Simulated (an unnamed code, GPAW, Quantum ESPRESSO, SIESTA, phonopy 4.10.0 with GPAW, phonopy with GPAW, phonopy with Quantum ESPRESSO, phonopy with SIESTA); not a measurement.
# Be2Al (Fm-3m): bases and programs for finite displacements, part 2 of 3

How far do programs and bases agree on the phonons of Be2Al (Fm-3m)?

Quantum ESPRESSO 7.5; DFT LDA, plane waves, GBRV ultrasoft pseudopotentials (first level; the others are named where they enter).

So far. Step 2 (A first look): No gap opens on this mesh, so smearing is kept; the start stands at 10 GPa. Step 5 (Force constants by phonopy, Quantum ESPRESSO LDA (own …): The lowest mode on the 2×2×2 mesh, acoustic ones at Γ apart, is imaginary, 171i cm⁻¹.

The structure was built from a prototype and need not be the compound's stable phase.

**7. Forces on displaced supercells, GPAW LDA (own cell)**

Level of this step: DFT LDA, scalar-relativistic, plane waves, GPAW PAW setups (GPAW).

Input file forces.py:

```python
import os
import numpy as np
from ase.io import read, write
from gpaw import GPAW, PW, FermiDirac
from glob import glob
from ase.parallel import parprint, world

def calculator(label):
    return GPAW(mode=PW(650), xc='LDA', kpts={'size': (6, 6, 6), 'gamma': True}, occupations=FermiDirac(0.1),
                convergence={'forces': 1e-4, 'density': 1e-7}, maxiter=200, txt=label + '.txt')

forces = []
for name in sorted(glob('POSCAR-*')):
    atoms = read(name, format='vasp')
    atoms.calc = calculator(name.replace('POSCAR', 'disp'))
    forces.append(atoms.get_forces())
    parprint(name, 'energy', round(atoms.get_potential_energy(), 6), 'eV  largest force', round(float(abs(forces[-1]).max()), 5), 'eV/A', flush=True)
if world.rank == 0:
    np.save('forces.npy', np.array(forces))
```

Input file POSCAR:

```
Be Al
 1.0000000000000000
     0.0000000000000000    2.7022861000000020    2.7022861000000016
     2.7022861000000002    0.0000000000000000    2.7022861000000007
     2.7022861000000002    2.7022861000000011    0.0000000000000000
 Be  Al 
   2   1
Direct
  0.2500000000000000  0.2500000000000000  0.2500000000000000
  0.7500000000000000  0.7500000000000001  0.7500000000000000
  0.0000000000000000  0.0000000000000000  0.0000000000000000
```

Input file displace.py:

```python
import phonopy
from phonopy.interface.calculator import read_crystal_structure, write_supercells_with_displacements

cell, info = read_crystal_structure('POSCAR', interface_mode='vasp')
ph = phonopy.Phonopy(cell, supercell_matrix=[2, 2, 2], primitive_matrix='P')
ph.generate_displacements(distance=0.02)
write_supercells_with_displacements('vasp', ph.supercell, ph.supercells_with_displacements)
ph.save('phonopy_disp.yaml')
print(len(ph.supercells_with_displacements), 'displaced supercells of', len(ph.supercell), 'atoms')
```

The run is started by

```
$ python displace.py
$ mpirun -n 4 gpaw python forces.py
```

Output:

```text
POSCAR-001 energy -86.239279 eV  largest force 0.06147 eV/A
POSCAR-002 energy -86.238269 eV  largest force 0.1331 eV/A
```

Worked out from the results:

```
net force left over, by displaced cell : 0, 0 eV/Å
```

The largest force components lie between 0.061 and 0.13 eV/Å. The forces are taken at 650 eV, well under the cutoff of the relaxation, so they carry a larger basis error.

**8. Force constants by phonopy, GPAW LDA (own cell)**

Input file phonons.py:

```python
import numpy as np
import phonopy

ph = phonopy.load('phonopy_disp.yaml', produce_fc=False, is_nac=False)
f = np.load('forces.npy')
ph.forces = f - f.mean(axis=1, keepdims=True)
ph.produce_force_constants()
ph.symmetrize_force_constants()
ph.run_mesh([2, 2, 2], is_gamma_center=True)
for q, w, x in zip(ph.mesh.qpoints, ph.mesh.weights, ph.mesh.frequencies):
    print('q', np.round(q, 4), 'weight', w, 'THz', np.round(x, 3))
ph.run_mesh([15, 15, 15], is_gamma_center=True)
ph.run_thermal_properties(temperatures=[100, 300], cutoff_frequency=0.05)
for t, F, S, C in zip(*ph.thermal_properties.thermal_properties):
    print(f'T {t:.0f} K  F {F:.3f} kJ/mol  S {S:.3f} J/K/mol  Cv {C:.3f} J/K/mol')
```

The run is started by

```
$ python phonons.py
```

Output:

```text
q [0. 0. 0.] weight 1 THz [-0.    -0.     0.     8.202  8.202  8.202 14.671 14.671 14.671]
q [-0.5  0.   0. ] weight 4 THz [-3.42  -3.42   6.4   10.229 10.229 12.232 14.121 14.34  14.34 ]
q [-0.5 -0.5  0. ] weight 3 THz [-5.214 -5.214  8.279  8.906 12.17  12.17  13.743 13.743 14.208]
T 100 K  F 15.797 kJ/mol  S 6.726 J/K/mol  Cv 11.823 J/K/mol
T 300 K  F 11.379 kJ/mol  S 38.135 J/K/mol  Cv 45.293 J/K/mol
```

Worked out from the results:

| Property | Result |
| --- | --- |
| share of modes beyond 3i cm⁻¹ on the dense interpolated mesh | 0.2046 |
| lowest frequency on the path | -184.7 cm⁻¹ |
| highest optical zone-centre mode (no LO-TO term) | 489.4 cm⁻¹ |
| lowest optical zone-centre mode | 273.6 cm⁻¹ |
| lowest mode on the q mesh (acoustic ones at the zone centre apart) | -173.9 cm⁻¹ |

No LO-TO term; unit eigenvectors of the mass-weighted matrix. Modes at Γ, with each element's share of the kinetic energy:

| mode | frequency (cm⁻¹) | symmetry | Be % | Al % |
| --- | --- | --- | --- | --- |
| 1 | 0.0 | T1u | 40 | 60 |
| 2 | 0.0 | T1u | 40 | 60 |
| 3 | 0.0 | T1u | 40 | 60 |
| 4 | 273.6 | T2g | 100 | 0 |
| 5 | 273.6 | T2g | 100 | 0 |
| 6 | 273.6 | T2g | 100 | 0 |
| 7 | 489.4 | T1u | 60 | 40 |
| 8 | 489.4 | T1u | 60 | 40 |
| 9 | 489.4 | T1u | 60 | 40 |

Frequencies (cm⁻¹) at each irreducible wavevector; negative means imaginary. Frequencies by wavevector:

| q (fractions) | star | mode 1 | mode 2 | mode 3 | mode 4 | mode 5 | mode 6 | mode 7 | mode 8 | mode 9 |
| --- | --- | --- | --- | --- | --- | --- | --- | --- | --- | --- |
| 0 0 0 | 1 | 0 | 0 | 0 | 273.6 | 273.6 | 273.6 | 489.4 | 489.4 | 489.4 |
| -0.5 0 0 | 4 | -114.1 | -114.1 | 213.5 | 341.2 | 341.2 | 408 | 471 | 478.3 | 478.3 |
| -0.5 -0.5 0 | 3 | -173.9 | -173.9 | 276.2 | 297.1 | 405.9 | 405.9 | 458.4 | 458.4 | 473.9 |

Phonopy, no LO-TO term. The phonon branches at the labelled points (cm⁻¹):

| point | branch 1 | branch 2 | branch 3 | branch 4 | branch 5 | branch 6 | branch 7 | branch 8 | branch 9 |
| --- | --- | --- | --- | --- | --- | --- | --- | --- | --- |
| Γ | 0 | 0 | 0 | 274 | 274 | 274 | 489 | 489 | 489 |
| halfway | -136 | -136 | 145 | 348 | 348 | 390 | 429 | 482 | 482 |
| X | -174 | -174 | 276 | 297 | 406 | 406 | 458 | 458 | 474 |
| halfway | -172 | -158 | 275 | 280 | 403 | 425 | 458 | 459 | 470 |
| U | -167 | -117 | 233 | 298 | 392 | 450 | 455 | 461 | 465 |
| jump to K | -167 | -117 | 233 | 298 | 392 | 450 | 455 | 461 | 465 |
| halfway | -112 | -17 | 64 | 327 | 367 | 390 | 437 | 476 | 492 |
| Γ | 0 | 0 | 0 | 274 | 274 | 274 | 489 | 489 | 489 |
| halfway | -93 | -93 | 118 | 314 | 314 | 384 | 461 | 483 | 483 |
| L | -114 | -114 | 214 | 341 | 341 | 408 | 471 | 478 | 478 |
| halfway | -156 | -12 | 165 | 351 | 379 | 403 | 462 | 470 | 481 |
| W | -185 | 143 | 143 | 286 | 443 | 446 | 446 | 446 | 463 |
| halfway | -180 | -126 | 252 | 281 | 418 | 425 | 456 | 461 | 466 |
| X | -174 | -174 | 276 | 297 | 406 | 406 | 458 | 458 | 474 |

The phonon branches as a text plot (rows in cm⁻¹):

```
    478 |********** *************************************     ***
    450 |    **   ***********   **          ****     ************
    422 |      ***    ***    ***              ****     ***  ****
    394 |      * ***********   **           **    ******        *
    366 |     * ***         ******         *       ****
    337 |    ***   *        *  *****      *   ******* *
    309 |   **      **    **     ****    *****         ***      *
    281 |***         *****         *******                *******
    253 |           *   **                                    *
    225 |         **                             **          *
    196 |        *        ***                  **  **       *
    168 |       *            *                *      **    *
    140 |      *              *              *         ****
    112 |    **                *            *           *  *
     83 |   *                              *           *
     55 |  *                    *         *
     27 | *                              *                  *
     -1 |*                       ********             *
    -29 | *                   ****  *** *
    -58 |  *                **    ***    **          *
    -86 |   *             **     **        **       *
   -114 |    **          *     **            ********        *
   -142 |      **       *    **                      **       *
   -171 |        ************                          **********
         Γ           X  U|K            Γ         L        W     X
```

The phonon density of states has structure finer than the step of the table below, so its rows give means over 20 cm⁻¹, whole bins alone (the curve runs from -194 to 517 cm⁻¹). Peaks (cm⁻¹: height): Al -167.1: 0.00889, 163.9: 0.00694, 481.4: 0.0283; Be -167.1: 0.00947, 374.1: 0.0268, 400.9: 0.0283, 481.4: 0.0448.

Phonopy on the run's constants, 19x19x19 mesh, Gaussian sigma 5.1 cm-1. Phonon density of states against wavenumber; means over each step; values in 1/cm⁻¹/cell:

| wavenumber (cm⁻¹) | Al | Be |
| --- | --- | --- |
| -180 | 0.00453 | 0.00491 |
| -160 | 0.00840 | 0.00875 |
| -140 | 0.00737 | 0.00716 |
| -120 | 0.00677 | 0.00614 |
| -100 | 0.00664 | 0.00575 |
| -80 | 0.00698 | 0.00592 |
| -60 | 0.00412 | 0.00351 |
| -40 | 0.00166 | 0.00145 |
| -20 | 7.4e-4 | 6.4e-4 |
| 0 | 4.3e-4 | 4.0e-4 |
| 20 | 5.8e-4 | 5.0e-4 |
| 40 | 0.00145 | 0.00123 |
| 60 | 0.00154 | 0.00130 |
| 80 | 0.00211 | 0.00176 |
| 100 | 0.00233 | 0.00189 |
| 120 | 0.00279 | 0.00224 |
| 140 | 0.00381 | 0.00285 |
| 160 | 0.00606 | 0.00419 |
| 180 | 0.00571 | 0.00357 |
| 200 | 0.00340 | 0.00211 |
| 220 | 0.00189 | 0.00123 |
| 240 | 0.00100 | 7.0e-4 |
| 260 | 5.4e-4 | 5.2e-4 |
| 280 | 2.9e-4 | 0.00282 |
| 300 | 7.4e-4 | 0.00778 |
| 320 | 0.00105 | 0.0118 |
| 340 | 0.00143 | 0.0194 |
| 360 | 0.00174 | 0.0249 |
| 380 | 0.00177 | 0.0230 |
| 400 | 0.00317 | 0.0255 |
| 420 | 0.00431 | 0.0177 |
| 440 | 0.00738 | 0.0221 |
| 460 | 0.0182 | 0.0306 |
| 480 | 0.0256 | 0.0401 |
| 500 | 0.00339 | 0.00555 |

The thermal lines of the log leave the imaginary modes out and are not taken as results.

The highest mode goes from 494.8 cm⁻¹ in the first level to 492.6 cm⁻¹, in a cell 0.6 % larger, which alone would push it that way.

**9. Side by side: Quantum ESPRESSO LDA GBRV ultrasoft 45 (own cell) and GPAW LDA 650 (own cell)**

Modes are matched by rank at each shared wavevector, so modes of unlike symmetry can be paired where their order differs.

Worked out from the results:

- root-mean-square difference: 3.19 cm⁻¹
- largest difference: 4.5 cm⁻¹
- root-mean-square difference on the path: 3.3 cm⁻¹
- largest difference on the path: 25.5 cm⁻¹

The 12 of 24 modes that differ most. Frequencies side by side:

| q (reciprocal lattice) | mode | Quantum ESPRESSO LDA GBRV ultrasoft 45 (own cell) (cm⁻¹) | GPAW LDA 650 (own cell) (cm⁻¹) |
| --- | --- | --- | --- |
| 0 0 0 | 4 | 277.6 | 273.6 |
| 0 0 0 | 5 | 277.6 | 273.6 |
| 0 0 0 | 6 | 277.6 | 273.6 |
| 0 0 0 | 7 | 492.8 | 489.4 |
| 0 0 0 | 8 | 492.8 | 489.4 |
| 0 0 0 | 9 | 492.8 | 489.4 |
| -0.5 0 0 | 4 | 344.6 | 341.2 |
| -0.5 0 0 | 5 | 344.6 | 341.2 |
| -0.5 0 0 | 8 | 481.9 | 478.3 |
| -0.5 0 0 | 9 | 481.9 | 478.3 |
| -0.5 -0.5 0 | 3 | 271.7 | 276.2 |
| -0.5 -0.5 0 | 7 | 461.6 | 458.4 |

Lines: Quantum ESPRESSO LDA GBRV ultrasoft 45 (own cell). Phonon branches along the path, in cm⁻¹:

| point | branch 1 | branch 2 | branch 3 | branch 4 | branch 5 | branch 6 | branch 7 | branch 8 | branch 9 |
| --- | --- | --- | --- | --- | --- | --- | --- | --- | --- |
| Γ | 0 | 0 | 0 | 278 | 278 | 278 | 493 | 493 | 493 |
| halfway | -134 | -134 | 143 | 352 | 352 | 394 | 431 | 485 | 485 |
| X | -171 | -171 | 272 | 299 | 409 | 409 | 462 | 462 | 477 |
| halfway | -170 | -156 | 276 | 277 | 406 | 427 | 461 | 462 | 473 |
| U | -166 | -116 | 235 | 296 | 396 | 453 | 457 | 464 | 468 |
| K | -166 | -116 | 235 | 296 | 396 | 453 | 457 | 464 | 468 |
| halfway | -112 | 6 | 63 | 331 | 369 | 394 | 439 | 479 | 494 |
| Γ | 0 | 0 | 0 | 278 | 278 | 278 | 493 | 493 | 493 |
| halfway | -92 | -92 | 117 | 318 | 318 | 387 | 463 | 486 | 486 |
| L | -112 | -112 | 216 | 345 | 345 | 405 | 474 | 482 | 482 |
| halfway | -155 | 13 | 168 | 350 | 382 | 406 | 464 | 473 | 483 |
| W | -185 | 146 | 146 | 285 | 445 | 449 | 449 | 449 | 465 |
| halfway | -178 | -122 | 254 | 278 | 421 | 428 | 459 | 464 | 469 |
| X | -171 | -171 | 272 | 299 | 409 | 409 | 462 | 462 | 477 |

The same for GPAW LDA 650 (own cell):

| point | branch 1 | branch 2 | branch 3 | branch 4 | branch 5 | branch 6 | branch 7 | branch 8 | branch 9 |
| --- | --- | --- | --- | --- | --- | --- | --- | --- | --- |
| Γ | 0 | 0 | 0 | 274 | 274 | 274 | 489 | 489 | 489 |
| X | -174 | -174 | 276 | 297 | 406 | 406 | 458 | 458 | 474 |
| U | -167 | -117 | 233 | 298 | 392 | 450 | 455 | 461 | 465 |
| K | -167 | -117 | 233 | 298 | 392 | 450 | 455 | 461 | 465 |
| Γ | 0 | 0 | 0 | 274 | 274 | 274 | 489 | 489 | 489 |
| L | -114 | -114 | 214 | 341 | 341 | 408 | 471 | 478 | 478 |
| W | -185 | 143 | 143 | 286 | 443 | 446 | 446 | 446 | 463 |
| X | -174 | -174 | 276 | 297 | 406 | 406 | 458 | 458 | 474 |

The first set of phonon branches as a text plot (rows in cm⁻¹):

```
    481 |************************************************     ***
    452 |    **   * *********   **          ****      ***********
    424 |      ***    ***    ***              ***      ***  ****
    396 |      * ***********   **           **   *******        *
    367 |     * ***         ******         *       ***
    339 |    ***   *        *  *****      *  *******  *
    311 |   **      **    **     ****   *****          **       *
    282 |***         *****         *******               ********
    254 |           *   **                                   **
    226 |          *                             **
    197 |        **       ***                  **  **       *
    169 |       *            *                *      ***   *
    141 |      *              *              *          ***
    112 |     *                *            *           *  *
     84 |   **                             *           *
     56 |  *                    *         *
     28 | *                              *                  *
     -1 |*                      *********             *
    -29 | *                   ** *  *** *
    -57 |  *                **    ***    **          *
    -86 |   *             **     **        ***      *
   -114 |    **          *     **             *******        *
   -142 |      ***     **   ***                      **       *
   -171 |         **********                           **********
         Γ           X   K             Γ         L        W     X
```

Differences on the mesh leave out the acoustic modes at Γ and count each listed wavevector once.

The largest difference on the solved modes is 4.5 cm⁻¹, 0.91 % of the first level's highest frequency, between 272 and 276 cm⁻¹ as paired by rank; along the path, away from Γ and branch by branch, the interpolated bands part by up to 26 cm⁻¹.

**10. Relaxing the cell, SIESTA LDA DZ**

A level has its own equilibrium cell, which is sought here; levels that aren't relaxed below take the first one's cell. Strictly confined atomic orbitals (DZ) keep the basis small; forces then carry an error of the basis and a ripple from the real-space grid.

This step: DFT LDA, numerical atomic orbitals (DZ), PseudoDojo norm-conserving pseudopotentials converted to PSML (SIESTA 5.4.2).

Input file relax.py:

```python
import os
import numpy as np
from ase.io import read, write
from ase.units import Rydberg
from ase.calculators.siesta import Siesta
from ase.calculators.siesta.parameters import Species
from ase.constraints import FixSymmetry
from ase.optimize import BFGS
from ase.filters import FrechetCellFilter

def calculator(label):
    return Siesta(label='siesta', directory=label, command='mpirun -n 4 siesta < PREFIX.fdf > PREFIX.out', xc='PW92', basis_set='DZ',
                  energy_shift=0.005 * Rydberg, mesh_cutoff=800 * Rydberg, spin='non-polarized', pseudo_path=os.path.abspath('pseudo'), symlink_pseudos=True,
                  species=[Species(symbol=e, basis_set='DZ', pseudopotential=e + '.psml') for e in ['Be', 'Al']],
                  fdf_arguments={'kgrid.MonkhorstPack': ['14 0 0 0.0', '0 14 0 0.0', '0 0 14 0.0'], 'SCF.DM.Tolerance': 1e-6, 'MaxSCFIterations': 200, 'SCF.MustConverge': True,
                                 'ElectronicTemperature': '0.1 eV', 'SCF.Mixer.Weight': 0.2, 'SCF.Mixer.History': 8, 'Diag.ParallelOverK': True, 'PAO.Polarization.NonPerturbative': True,
                                 'Grid.CellSampling': ['0.5 0.5 0.0', '0.5 0.0 0.5', '0.0 0.5 0.5']})

atoms = read('POSCAR')
atoms.set_constraint(FixSymmetry(atoms, symprec=1e-3))
atoms.calc = calculator('relax')
opt = BFGS(FrechetCellFilter(atoms), trajectory='relax.traj')
if not opt.run(fmax=0.002, steps=80):
    raise RuntimeError('relaxation not converged')
print('cell', atoms.cell.cellpar().round(4), 'volume per atom', round(atoms.get_volume() / len(atoms), 4))
```

Input file POSCAR:

```
Be Al
 1.0000000000000000
     0.0000000000000000    2.6965833000000030    2.6965833000000021
     2.6965832999999999    0.0000000000000000    2.6965833000000008
     2.6965832999999999    2.6965833000000017    0.0000000000000000
 Be  Al 
   2   1
Direct
  0.2499999999999999  0.2500000000000000  0.2500000000000000
  0.7500000000000001  0.7500000000000001  0.7499999999999998
  0.0000000000000000  0.0000000000000000  0.0000000000000000
```

The run is started by

```
$ python relax.py
```

Output:

```text
[clock times left out]
Step          Energy          fmax
BFGS:    0     -806.739336        2.391345
BFGS:    1     -806.972803        2.141751
BFGS:    2     -807.549714        0.117316
BFGS:    3     -807.551959        0.025320
BFGS:    4     -807.552072        0.000501
cell [ 4.105  4.105  4.105 60.    60.    60.   ] volume per atom 16.304
```

Relaxation path:

| step | energy less that of the first step (eV) | largest force (eV/Å) | volume (Å³) |
| --- | --- | --- | --- |
| 1 | 0.0000 | 0.0001 | 39.22 |
| 2 | -0.2335 | 0.0001 | 40.58 |
| 3 | -0.8104 | 0.0000 | 49.56 |
| 4 | -0.8126 | 0.0000 | 49.05 |
| 5 | -0.8127 | 0.0000 | 48.91 |

| conventional cell, symmetrised | before | after | change |
| --- | --- | --- | --- |
| a (Å) | 5.393 | 5.805 | +7.6 % |
| b (Å) | 5.393 | 5.805 | +7.6 % |
| c (Å) | 5.393 | 5.805 | +7.6 % |
| volume (Å³/atom) | 13.07 | 16.30 | +24.7 % |

The relaxed structure:

```xyz
3
Lattice="0.0000 2.9027 2.9027 2.9027 0.0000 2.9027 2.9027 2.9027 0.0000" Properties=species:S:1:pos:R:3 pbc="T T T"
Be    1.4513    1.4513    1.4513
Be    4.3540    4.3540    4.3540
Al    0.0000    0.0000    0.0000
```

Worked out from the results:

- volume per atom: 16.30 Å³

Its volume is 24.7 % above that of the first level, more than one functional should allow: the basis or the potentials of one of the two are at fault.

**11. Displaced cells, SIESTA LDA DZ (own cell)**

Input file forces.py:

```python
import os
import numpy as np
from ase.io import read, write
from ase.units import Rydberg
from ase.calculators.siesta import Siesta
from ase.calculators.siesta.parameters import Species
from glob import glob

def calculator(label):
    return Siesta(label='siesta', directory=label, command='mpirun -n 4 siesta < PREFIX.fdf > PREFIX.out', xc='PW92', basis_set='DZ',
                  energy_shift=0.005 * Rydberg, mesh_cutoff=800 * Rydberg, spin='non-polarized', pseudo_path=os.path.abspath('pseudo'), symlink_pseudos=True,
                  species=[Species(symbol=e, basis_set='DZ', pseudopotential=e + '.psml') for e in ['Be', 'Al']],
                  fdf_arguments={'kgrid.MonkhorstPack': ['6 0 0 0.0', '0 6 0 0.0', '0 0 6 0.0'], 'SCF.DM.Tolerance': 1e-6, 'MaxSCFIterations': 200, 'SCF.MustConverge': True,
                                 'ElectronicTemperature': '0.1 eV', 'SCF.Mixer.Weight': 0.2, 'SCF.Mixer.History': 8, 'Diag.ParallelOverK': True, 'PAO.Polarization.NonPerturbative': True,
                                 'Grid.CellSampling': ['0.5 0.5 0.0', '0.5 0.0 0.5', '0.0 0.5 0.5']})

forces = []
for name in sorted(glob('POSCAR-*')):
    atoms = read(name, format='vasp')
    atoms.calc = calculator(name.replace('POSCAR', 'disp'))
    forces.append(atoms.get_forces())
    print(name, 'energy', round(atoms.get_potential_energy(), 6), 'eV  largest force', round(float(abs(forces[-1]).max()), 5), 'eV/A', flush=True)
np.save('forces.npy', np.array(forces))
```

Input file POSCAR:

```
Be Al
 1.0000000000000000
     0.0000000000000000    2.9026515000000006    2.9026514999999997
     2.9026515000000015    0.0000000000000000    2.9026515000000002
     2.9026515000000015    2.9026515000000006    0.0000000000000000
 Be  Al 
   2   1
Direct
  0.2500000000000000  0.2500000000000000  0.2500000000000000
  0.7500000000000000  0.7500000000000002  0.7499999999999999
  0.0000000000000000  0.0000000000000000 -0.0000000000000000
```

displace.py is that of step 7.

The run is started by

```
$ python displace.py
$ python forces.py
```

Output:

```text
POSCAR-001 energy -6460.197091 eV  largest force 0.0704 eV/A
POSCAR-002 energy -6460.196348 eV  largest force 0.12313 eV/A
```

Worked out from the results:

```yaml
net_force_left_over_by_displaced_cell: 1.60e-4, 1.20e-4 eV/Å
```

The largest force components lie between 0.070 and 0.12 eV/Å.

(Part 2 of 3 ends here.)

[Host names and launcher messages were left out of these logs when they were recorded.]

[Logs are printed without paths, hosts, clocks, repeated set-up lines and the standing remarks that a program may print on its own settings, such as how far it seeks lower states.]

[Hosts, paths, dates, database ids (printed as entryN), source tags and the programs' standing remarks are cut or masked in the printed files.]
